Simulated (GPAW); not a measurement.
# Calculated records

```cif
data_cacl2
_symmetry_space_group_name_H-M 'P 1'
_symmetry_Int_Tables_number 1
_cell_length_a 4.1313
_cell_length_b 4.1313
_cell_length_c 14.2000
_cell_angle_alpha 90.000
_cell_angle_beta 90.000
_cell_angle_gamma 120.000
_cell_volume 209.89
loop_
_atom_site_label
_atom_site_type_symbol
_atom_site_fract_x
_atom_site_fract_y
_atom_site_fract_z
_atom_site_occupancy
Ca1 Ca 0.00000 0.00000 0.50000 1
Cl2 Cl 0.33333 0.66667 0.59842 1
Cl3 Cl 0.66667 0.33333 0.40158 1
_calc_subject 'Quasiparticle gap of CaCl2 (1T monolayer) in GPAW'
_calc_method 'DFT, PBE, plane waves, PAW (and 1 further level or step)'
_calc_program 'GPAW 26.7.0'
_calc_settings_of_one_run 'cutoff 550 eV, GPAW PAW setups 1.2.1 data release, 9×9×1 k-mesh'
_calc_notes 'Values taken over the cell’s volume include its vacuum. The start is a generated structure, not a measured one. Bands and cutoff are finite, so the gap is not at the basis limit. The miss can reach some tenths of an eV and take either sign; the mesh is an error of its own.'
_calc_pbe_gap '5.80 eV, indirect'
_calc_g0w0_gap_on_the_mesh '9.30 eV'
_calc_gw_settings '6×6×1 mesh, 158 bands, screening to 48 eV, full frequency, Hilbert transform'
_calc_known_limits 'not at the basis limit'
```

Measured cost of this study's runs, whether or not they are used above (GPAW, PBE, CaCl2, 3 atoms), on shared hosts:

| run | k-mesh | cutoff | bands | screening cutoff | frequencies | hardware | wall time |
| --- | --- | --- | --- | --- | --- | --- | --- |
| relaxation | 9×9×1 | 550 eV | – | – | – | 8 MPI ranks of Arm Neoverse V2 | 27 s |
| SCF | 9×9×1 | 450 eV | – | – | – | 8 MPI ranks of Arm Neoverse V2 | 8.3 s |
| bands | – | 450 eV | – | – | – | 8 MPI ranks of Arm Neoverse V2 | 13 s |
| states at fixed density | 6×6×1 | 450 eV | 351 | – | – | 7 MPI ranks of Arm Neoverse V2 | 78 s |
| G0W0 | 6×6×1 | 450 eV | 158 | 48 eV | full frequency | 8 MPI ranks of Arm Neoverse V2 | 46 s |

Each time is that of one step. Some steps read the files of earlier runs, which need not all be listed here.

[Paths, hosts, dates, memory and timing lines, banners, echoed tables and standing remarks are left out of the program output.]

[Logs are printed without paths, hosts, clocks, repeated set-up lines and the standing remarks that a program may print on its own settings, such as how far it seeks lower states.]

[Runs of the session that timed out or met a known fault of the program may be left out.]

[Hosts, paths, dates, database ids (printed as entryN), source tags and the programs' standing remarks are cut or masked in the printed files.]
